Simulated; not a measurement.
# Ru chain started as a zigzag under tension and compression

Does stretching change the magnetism or the channel count of the Ru chain started as a zigzag?

Calculated with an electronic-structure code; DFT PBE, plane waves, PAW; relaxation of a chain's period, in the first sound run; inputs show where later runs differ.

Report form: the programs' logs are mostly left out.

## Step 1: Set-up

The cell holds 2 atoms: 2 Ru. Cell: a = 9.000 Å, b = 7.500 Å, c = 4.899 Å, α = 90.0°, β = 90.0°, γ = 90.0°. Vacuum lies along a and b. The structure's axis is c.

## Step 2: Relaxation of atoms and period

Band widths follow the bond lengths, so the chain is relaxed first. The atoms and the third cell vector are free; the box across stays fixed as vacuum. Moments are seeded so that a magnetic state can form if it lies lower. A Fermi-Dirac smearing is set since the result may be a metal. The pressure printed is a third of the stress's trace over the whole box, vacuum included; only the stress along the axis is relaxed.

File input.yaml:

```yaml
crystal:
  lattice:
    - [9.0, 0.0, 0.0]
    - [0.0, 7.5, 0.0]
    - [0.0, 0.0, 4.8985932452]
  atoms:
    - { symbol: Ru, position: [0.427649216, 0.5, 0.0], spin: 2.0 }
    - { symbol: Ru, position: [0.572350784, 0.5, 0.5], spin: 2.0 }
magnetization:
  spin_polarized: true
kpoints:
  mp_grid: { grid: [1, 1, 17] }
scf:
  occupations: { method: fermi_dirac, width: 0.05 }
hamiltonian:
  xc: pbe
relax:
  cell: { fix: [a, b, alpha, beta, gamma] }
  max_steps: 60
```

Launch:

```
$ dft run input.yaml --threads 4 --pin off --max-ram 8192MiB --backend cpu --events-out ev --progress --plain --runs-dir out
```

The job ended after 28 s (4 threads of Arm Neoverse V2, shared host; peak memory 0.63 GiB).

Relaxation path:

| step | energy less that of the first step (eV) | largest force component (eV/Å) | pressure (GPa) | volume (Å³) |
| --- | --- | --- | --- | --- |
| 1 | 0.0000 | 1.3460 | -1.93 | 330.66 |
| 2 | -0.8033 | 0.4160 | -1.61 | 314.55 |
| 3 | -1.6048 | 0.1620 | -2.38 | 298.37 |
| 4 | -2.1377 | 1.3650 | -1.12 | 282.25 |
| 5 | -2.3989 | 0.6404 | -1.41 | 266.05 |
| 6 | -2.5680 | 1.3845 | 0.47 | 249.93 |
| 7 | -2.6386 | 0.0496 | 0.31 | 237.76 |
| 8 | -2.6635 | 0.0394 | -0.17 | 245.25 |
| 9 | -2.6640 | 0.0102 | -0.09 | 244.43 |
| 10 | -2.6640 | 0.0019 | -0.09 | 244.36 |
| 11* | -2.6595 | 0.0031 | -0.09 | 244.36 |

Relaxation steps marked * repeat the geometry before them on a plane-wave basis chosen anew for their cell, so energy and pressure can jump there.

Forces are held to the 8 operations that the run works with; a distortion that breaks them can't arise in this run.

| cell as run | before | after | change |
| --- | --- | --- | --- |
| c (Å) | 4.899 | 3.620 | -26.1 % |

The atoms that moved most (Å, along periodic axes as changes of fractional coordinates times the final cell, across vacuum about the mean position):

| atom | dx | dy | dz | length |
| --- | --- | --- | --- | --- |
| Ru1 | 0.019 | 0.000 | 0.000 | 0.019 |
| Ru2 | -0.019 | 0.000 | 0.000 | 0.019 |

The relaxed structure:

```xyz
2
Lattice="9.0000 0.0000 0.0000 0.0000 7.5000 0.0000 0.0000 0.0000 3.6201" Properties=species:S:1:pos:R:3
Ru    3.8682    3.7500    0.0000
Ru    5.1318    3.7500    1.8101
```

This step gave:

| Property | Result |
| --- | --- |
| energy at zero smearing | -11750.5409 eV |
| total moment | 1.519 μB |
| absolute moment | 1.543 μB |
| cell length along the wire | 3.620 Å |

Site moment by atom:

| atom | site moment (μB) |
| --- | --- |
| Ru1 | 0.520 |
| Ru2 | 0.520 |

The cell's length comes to 3.620 Å with an absolute moment of 1.54 μB a cell. That is -26 % against the start, more than a small adjustment.

## Step 3: At a strained period, period over the relaxed period 0.88, k-mesh 1×1×26

This step: DFT PBE, plane waves, PAW; relaxation at a fixed period.

The period is set to 0.88 times the relaxed one and the atoms relax within it: the two rows can move towards or away from each other, so bond angles take up part of the strain.

The cell differs from the one that the last finished run ended in (c 3.620 → 3.186 Å).

input.yaml, the sections that differ from step 2:

```yaml
crystal:
  lattice:
    - [9.0, 0.0, 0.0]
    - [0.0, 7.5, 0.0]
    - [0.0, 0.0, 3.1857232278]
  atoms:
    - { symbol: Ru, position: [0.429796408, 0.5, 0.0], spin: 0.52 }
    - { symbol: Ru, position: [0.570203592, 0.5, 0.5], spin: 0.52 }
kpoints:
  mp_grid: { grid: [1, 1, 26] }
relax:
  max_steps: 40
# magnetization, scf, hamiltonian: as in step 2
```

Wall time 6.6 s (4 threads); peak memory 0.52 GiB.

Step by step:

| step | energy less that of the first step (eV) | largest force component (eV/Å) |
| --- | --- | --- |
| 1 | 0.0000 | 6.3455 |
| 2 | -1.1686 | 0.3007 |
| 3 | -1.1722 | 0.0403 |
| 4 | -1.1723 | 0.0050 |
| 5 | -1.1723 | 0.0050 |

Forces are held to the 8 operations that the run works with; a distortion that breaks them can't arise in this run.

The atoms that moved most (Å):

| atom | dx | dy | dz | length |
| --- | --- | --- | --- | --- |
| Ru1 | -0.211 | 0.000 | 0.000 | 0.211 |
| Ru2 | 0.211 | 0.000 | 0.000 | 0.211 |

The relaxed structure:

```cif
data_structure
_symmetry_space_group_name_H-M 'P 1'
_symmetry_Int_Tables_number 1
_cell_length_a 9.0000
_cell_length_b 7.5000
_cell_length_c 3.1857
_cell_angle_alpha 90.000
_cell_angle_beta 90.000
_cell_angle_gamma 90.000
_cell_volume 215.04
loop_
_atom_site_label
_atom_site_type_symbol
_atom_site_fract_x
_atom_site_fract_y
_atom_site_fract_z
_atom_site_occupancy
Ru1 Ru 0.40633 0.50000 0.00000 1
Ru2 Ru 0.59367 0.50000 0.50000 1
```

Numbers from this step:

```yaml
energy_at_zero_smearing: -11750.6072 eV
total_moment: 4.289 μB
absolute_moment: 4.380 μB
```

Site moment by atom:

| atom | site moment (μB) |
| --- | --- |
| Ru1 | 1.62 |
| Ru2 | 1.62 |

The relaxation ends 586 meV an atom lower, with a largest force component of 0.0050 eV/Å.

## Step 4: The chain at a fixed length, period over the relaxed period 0.88, k-mesh 1×1×26

This step: DFT PBE, plane waves, PAW; channels and complex bands of a perfect chain.

The period is set to 0.88 times the relaxed one: the two rows can move towards or away from each other, so bond angles take up part of the strain.

input.yaml, the sections that differ from step 3:

```yaml
crystal:
  lattice:
    - [9.0, 0.0, 0.0]
    - [0.0, 7.5, 0.0]
    - [0.0, 0.0, 3.1857232278]
  atoms:
    - { symbol: Ru, position: [0.4063321771, 0.5, 0.0], spin: 1.62 }
    - { symbol: Ru, position: [0.5936678229, 0.5, 0.5], spin: 1.62 }
output:
  transmission:
    e_range: [-2, 2]
    de: 0.035
    kmesh: [1, 1]
    reduced_basis: true
    leads: [[0, 0]]
  stress: true
# magnetization, kpoints, scf, hamiltonian: as in step 3
# relax: removed
```

It took 44 s on 4 threads; peak memory 0.64 GiB.

This step gave:

- energy at zero smearing: -11750.6074 eV
- channels at the energy nearest the Fermi level, spin up: 2
- channels at the energy nearest the Fermi level, spin down: 2
- conductance of the lead as this run defines it: 1.969 G₀
- band gap: 0 eV

The open channels of the lead by energy, zero at the Fermi level:

| energy (eV) | spin up | spin down |
| --- | --- | --- |
| -2.000 | 2 | 5 |
| -1.895 | 2 | 3 |
| -1.790 | 2 | 3 |
| -1.685 | 2 | 3 |
| -1.615 | 2 | 2 |
| -1.510 | 2 | 2 |
| -1.405 | 2 | 2 |
| -1.300 | 2 | 2 |
| -1.195 | 0 | 2 |
| -1.090 | 1 | 2 |
| -0.985 | 3 | 3 |
| -0.915 | 3 | 3 |
| -0.810 | 3 | 3 |
| -0.705 | 2 | 3 |
| -0.600 | 4 | 2 |
| -0.495 | 4 | 2 |
| -0.390 | 4 | 2 |
| -0.285 | 2 | 2 |
| -0.215 | 1 | 2 |
| -0.110 | 2 | 2 |
| -0.005 | 2 | 2 |
| 0.100 | 2 | 2 |
| 0.205 | 2 | 0 |
| 0.310 | 3 | 0 |
| 0.415 | 3 | 2 |
| 0.485 | 3 | 3 |
| 0.590 | 3 | 3 |
| 0.695 | 3 | 3 |
| 0.800 | 3 | 3 |
| 0.905 | 3 | 5 |
| 1.010 | 3 | 4 |
| 1.115 | 3 | 6 |
| 1.185 | 3 | 4 |
| 1.290 | 3 | 6 |
| 1.395 | 3 | 3 |
| 1.500 | 3 | 3 |
| 1.605 | 2 | 3 |
| 1.710 | 2 | 3 |
| 1.815 | 2 | 3 |
| 1.885 | 3 | 3 |

At the computed energy nearest the Fermi level there are 2 spin-up and 2 spin-down channels, and the thermal average gives 1.97 G₀.

## Step 5: Strain along the wire, period over the relaxed period 0.92, k-mesh 1×1×25

This step: DFT PBE, plane waves, PAW; relaxation at a fixed period.

The period is set to 0.92 times the relaxed one and the atoms relax within it: the two rows can move towards or away from each other, so bond angles take up part of the strain.

The cell differs from the one that the last finished run ended in (c 3.186 → 3.331 Å).

input.yaml, the sections that differ from step 4:

```yaml
crystal:
  lattice:
    - [9.0, 0.0, 0.0]
    - [0.0, 7.5, 0.0]
    - [0.0, 0.0, 3.330528829]
  atoms:
    - { symbol: Ru, position: [0.429796408, 0.5, 0.0], spin: 0.52 }
    - { symbol: Ru, position: [0.570203592, 0.5, 0.5], spin: 0.52 }
kpoints:
  mp_grid: { grid: [1, 1, 25] }
relax:
  max_steps: 40
# magnetization, scf, hamiltonian: as in step 4
# output: removed
```

Wall time 7.7 s (4 threads); peak memory 0.52 GiB.

The steps of the relaxation:

| step | energy less that of the first step (eV) | largest force component (eV/Å) |
| --- | --- | --- |
| 1 | 0.0000 | 3.5180 |
| 2 | -0.4298 | 0.8646 |
| 3 | -0.4611 | 0.1403 |
| 4 | -0.4621 | 0.0342 |
| 5 | -0.4621 | 0.0045 |

Forces are held to the 8 operations that the run works with; a distortion that breaks them can't arise in this run.

The atoms that moved most (Å):

| atom | dx | dy | dz | length |
| --- | --- | --- | --- | --- |
| Ru1 | -0.149 | 0.000 | 0.000 | 0.149 |
| Ru2 | 0.149 | 0.000 | 0.000 | 0.149 |

The relaxed structure:

```cif
data_structure
_symmetry_space_group_name_H-M 'P 1'
_symmetry_Int_Tables_number 1
_cell_length_a 9.0000
_cell_length_b 7.5000
_cell_length_c 3.3305
_cell_angle_alpha 90.000
_cell_angle_beta 90.000
_cell_angle_gamma 90.000
_cell_volume 224.81
loop_
_atom_site_label
_atom_site_type_symbol
_atom_site_fract_x
_atom_site_fract_y
_atom_site_fract_z
_atom_site_occupancy
Ru1 Ru 0.41329 0.50000 0.00000 1
Ru2 Ru 0.58671 0.50000 0.50000 1
```

The relaxation ends 231 meV an atom lower, with a largest force component of 0.0045 eV/Å.

## Step 6: The chain at a fixed length, period over the relaxed period 0.92, k-mesh 1×1×25

This step: DFT PBE, plane waves, PAW; channels and complex bands of a perfect chain.

The period is set to 0.92 times the relaxed one: the two rows can move towards or away from each other, so bond angles take up part of the strain.

input.yaml, the sections that differ from step 5:

```yaml
crystal:
  lattice:
    - [9.0, 0.0, 0.0]
    - [0.0, 7.5, 0.0]
    - [0.0, 0.0, 3.330528829]
  atoms:
    - { symbol: Ru, position: [0.4132926948, 0.5, 0.0], spin: 1.47 }
    - { symbol: Ru, position: [0.5867073052, 0.5, 0.5], spin: 1.47 }
output:
  transmission:
    e_range: [-2, 2]
    de: 0.035
    kmesh: [1, 1]
    reduced_basis: true
    leads: [[0, 0]]
  stress: true
# magnetization, kpoints, scf, hamiltonian: as in step 5
# relax: removed
```

Elapsed: 2.2 min, on 4 threads; peak memory 0.72 GiB; 7.4 min of CPU time.

At the computed energy nearest the Fermi level there are 0 spin-up and 0 spin-down channels, and the thermal average gives 0.355 G₀.

## Step 7: Strain along the wire, period over the relaxed period 0.96, k-mesh 1×1×24

This step: DFT PBE, plane waves, PAW; relaxation at a fixed period.

The period is set to 0.96 times the relaxed one and the atoms relax within it: the two rows can move towards or away from each other, so bond angles take up part of the strain.

The cell differs from the one that the last finished run ended in (c 3.331 → 3.475 Å).

input.yaml, the sections that differ from step 6:

```yaml
crystal:
  lattice:
    - [9.0, 0.0, 0.0]
    - [0.0, 7.5, 0.0]
    - [0.0, 0.0, 3.4753344303]
  atoms:
    - { symbol: Ru, position: [0.429796408, 0.5, 0.0], spin: 0.52 }
    - { symbol: Ru, position: [0.570203592, 0.5, 0.5], spin: 0.52 }
kpoints:
  mp_grid: { grid: [1, 1, 24] }
relax:
  max_steps: 40
# magnetization, scf, hamiltonian: as in step 6
# output: removed
```

Run time: 12 s. Hardware: 4 threads; peak memory 0.54 GiB.

Step by step:

| step | energy less that of the first step (eV) | largest force component (eV/Å) |
| --- | --- | --- |
| 1 | 0.0000 | 1.4183 |
| 2 | -0.0595 | 0.3802 |
| 3 | -0.0756 | 0.4840 |
| 4 | -0.0512 | 0.9812 |
| 5 | -0.0932 | 0.2914 |
| 6 | -0.0841 | 0.5599 |
| 7 | -0.0972 | 0.0286 |
| 8 | -0.0973 | 0.0022 |

Relaxation steps 4, 6 were tried and not accepted.

Forces are held to the 8 operations that the run works with; a distortion that breaks them can't arise in this run.

The atoms that moved most (Å):

| atom | dx | dy | dz | length |
| --- | --- | --- | --- | --- |
| Ru1 | -0.098 | 0.000 | 0.000 | 0.098 |
| Ru2 | 0.098 | 0.000 | 0.000 | 0.098 |

Final coordinates:

```
Ru
1.0
     9.00000    0.00000    0.00000
     0.00000    7.50000    0.00000
     0.00000    0.00000    3.47533
Ru
2
Cartesian
  3.7699 3.7500 0.0000
  5.2301 3.7500 1.7377
```

The relaxation ends 49 meV an atom lower, with a largest force component of 0.0022 eV/Å.

## Step 8: The chain at a fixed length, period over the relaxed period 0.96, k-mesh 1×1×24

This step: DFT PBE, plane waves, PAW; channels and complex bands of a perfect chain.

The period is set to 0.96 times the relaxed one: the two rows can move towards or away from each other, so bond angles take up part of the strain.

input.yaml, the sections that differ from step 7:

```yaml
crystal:
  lattice:
    - [9.0, 0.0, 0.0]
    - [0.0, 7.5, 0.0]
    - [0.0, 0.0, 3.4753344303]
  atoms:
    - { symbol: Ru, position: [0.418881582, 0.5, 0.0], spin: 1.28 }
    - { symbol: Ru, position: [0.581118418, 0.5, 0.5], spin: 1.28 }
output:
  transmission:
    e_range: [-2, 2]
    de: 0.035
    kmesh: [1, 1]
    reduced_basis: true
    leads: [[0, 0]]
  stress: true
# magnetization, kpoints, scf, hamiltonian: as in step 7
# relax: removed
```

Run time: 47 s. Hardware: 4 threads; peak memory 0.68 GiB; 2.7 min of CPU time.

At the computed energy nearest the Fermi level there are 1 spin-up and 2 spin-down channels, and the thermal average gives 1.74 G₀.

## Step 9: At a strained period, period over the relaxed period 1, k-mesh 1×1×23

This step: DFT PBE, plane waves, PAW; relaxation at a fixed period.

The period is set to 1.0 times the relaxed one and the atoms relax within it, as the point of reference.

input.yaml, the sections that differ from step 8:

```yaml
crystal:
  lattice:
    - [9.0, 0.0, 0.0]
    - [0.0, 7.5, 0.0]
    - [0.0, 0.0, 3.6201400316]
  atoms:
    - { symbol: Ru, position: [0.429796408, 0.5, 0.0], spin: 0.52 }
    - { symbol: Ru, position: [0.570203592, 0.5, 0.5], spin: 0.52 }
kpoints:
  mp_grid: { grid: [1, 1, 23] }
relax:
  max_steps: 40
# magnetization, scf, hamiltonian: as in step 8
# output: removed
```

Elapsed: 4.6 s, on 4 threads; peak memory 0.53 GiB.

No atom moved by 0.005 Å in the relaxation.

## Step 10: At a set period, period over the relaxed period 1, k-mesh 1×1×23

This step: DFT PBE, plane waves, PAW; channels and complex bands of a perfect chain.

The period is set to 1.0 times the relaxed one, as the point of reference.

input.yaml, the sections that differ from step 9:

```yaml
crystal:
  lattice:
    - [9.0, 0.0, 0.0]
    - [0.0, 7.5, 0.0]
    - [0.0, 0.0, 3.6201400316]
  atoms:
    - { symbol: Ru, position: [0.4299957826, 0.5, 0.0], spin: 0.51 }
    - { symbol: Ru, position: [0.5700042174, 0.5, 0.5], spin: 0.51 }
output:
  transmission:
    e_range: [-2, 2]
    de: 0.035
    kmesh: [1, 1]
    reduced_basis: true
    leads: [[0, 0]]
  stress: true
# magnetization, kpoints, scf, hamiltonian: as in step 9
# relax: removed
```

Wall time 45 s (4 threads); peak memory 0.65 GiB; 2.6 min of CPU time.

At the computed energy nearest the Fermi level there are 2 spin-up and 3 spin-down channels, and the thermal average gives 2.50 G₀.

## Step 11: At a strained period, period over the relaxed period 1.04, k-mesh 1×1×22

This step: DFT PBE, plane waves, PAW; relaxation at a fixed period.

The period is set to 1.04 times the relaxed one and the atoms relax within it: the two rows can move towards or away from each other, so bond angles take up part of the strain.

The cell differs from the one that the last finished run ended in (c 3.620 → 3.765 Å).

input.yaml, the sections that differ from step 10:

```yaml
crystal:
  lattice:
    - [9.0, 0.0, 0.0]
    - [0.0, 7.5, 0.0]
    - [0.0, 0.0, 3.7649456328]
  atoms:
    - { symbol: Ru, position: [0.429796408, 0.5, 0.0], spin: 0.52 }
    - { symbol: Ru, position: [0.570203592, 0.5, 0.5], spin: 0.52 }
kpoints:
  mp_grid: { grid: [1, 1, 22] }
relax:
  max_steps: 40
# magnetization, scf, hamiltonian: as in step 10
# output: removed
```

Elapsed: 9.9 s, on 4 threads; peak memory 0.55 GiB.

The relaxation ends 12 meV an atom lower, with a largest force component of 1.3e-5 eV/Å.

## Step 12: The chain at a fixed length, period over the relaxed period 1.04, k-mesh 1×1×22

This step: DFT PBE, plane waves, PAW; channels and complex bands of a perfect chain.

The period is set to 1.04 times the relaxed one: the two rows can move towards or away from each other, so bond angles take up part of the strain.

input.yaml, the sections that differ from step 11:

```yaml
crystal:
  lattice:
    - [9.0, 0.0, 0.0]
    - [0.0, 7.5, 0.0]
    - [0.0, 0.0, 3.7649456328]
  atoms:
    - { symbol: Ru, position: [0.4328808415, 0.5, 0.0], spin: 0.51 }
    - { symbol: Ru, position: [0.5671191585, 0.5, 0.5], spin: 0.51 }
output:
  transmission:
    e_range: [-2, 2]
    de: 0.035
    kmesh: [1, 1]
    reduced_basis: true
    leads: [[0, 0]]
  stress: true
# magnetization, kpoints, scf, hamiltonian: as in step 11
# relax: removed
```

The job ended after 43 s (4 threads; peak memory 0.65 GiB; 2.5 min of CPU time).

At the computed energy nearest the Fermi level there are 2 spin-up and 3 spin-down channels, and the thermal average gives 2.50 G₀. The change of length costs 0.062 eV a cell and leaves an absolute moment of 1.56 μB a cell.

## Step 13: At a strained period, period over the relaxed period 1.08, k-mesh 1×1×21

This step: DFT PBE, plane waves, PAW; relaxation at a fixed period.

The period is set to 1.08 times the relaxed one and the atoms relax within it: the two rows can move towards or away from each other, so bond angles take up part of the strain.

The cell differs from the one that the last finished run ended in (c 3.765 → 3.910 Å).

input.yaml, the sections that differ from step 12:

```yaml
crystal:
  lattice:
    - [9.0, 0.0, 0.0]
    - [0.0, 7.5, 0.0]
    - [0.0, 0.0, 3.9097512341]
  atoms:
    - { symbol: Ru, position: [0.429796408, 0.5, 0.0], spin: 0.52 }
    - { symbol: Ru, position: [0.570203592, 0.5, 0.5], spin: 0.52 }
kpoints:
  mp_grid: { grid: [1, 1, 21] }
relax:
  max_steps: 40
# magnetization, scf, hamiltonian: as in step 12
# output: removed
```

Elapsed: 13 s, on 4 threads; peak memory 0.56 GiB; 48 s of CPU time.

The relaxation ends 89 meV an atom lower, with a largest force component of 4.8e-4 eV/Å. The starting moments have collapsed: the run ends non-magnetic.

## Step 14: At a set period, period over the relaxed period 1.08, k-mesh 1×1×21

This step: DFT PBE, plane waves, PAW; channels and complex bands of a perfect chain.

The period is set to 1.08 times the relaxed one: the two rows can move towards or away from each other, so bond angles take up part of the strain.

input.yaml, the sections that differ from step 13:

```yaml
crystal:
  lattice:
    - [9.0, 0.0, 0.0]
    - [0.0, 7.5, 0.0]
    - [0.0, 0.0, 3.9097512341]
  atoms:
    - { symbol: Ru, position: [0.4460128167, 0.5, 0.0], spin: 2.0 }
    - { symbol: Ru, position: [0.5539871833, 0.5, 0.5], spin: 2.0 }
output:
  transmission:
    e_range: [-2, 2]
    de: 0.035
    kmesh: [1, 1]
    reduced_basis: true
    leads: [[0, 0]]
  stress: true
# magnetization, kpoints, scf, hamiltonian: as in step 13
# relax: removed
```

Elapsed: 36 s, on 4 threads; peak memory 0.61 GiB.

At the computed energy nearest the Fermi level there are 3 spin-up and 3 spin-down channels, and the thermal average gives 3.00 G₀. The change of length costs 0.137 eV a cell and leaves no moment.

(Continued in part 2 of 2.)

[Logs are printed without paths, hosts, clocks, repeated set-up lines and the standing remarks that a program may print on its own settings, such as how far it seeks lower states.]

[Hosts, paths, dates, database ids (printed as entryN), source tags and the programs' standing remarks are cut or masked in the printed files.]
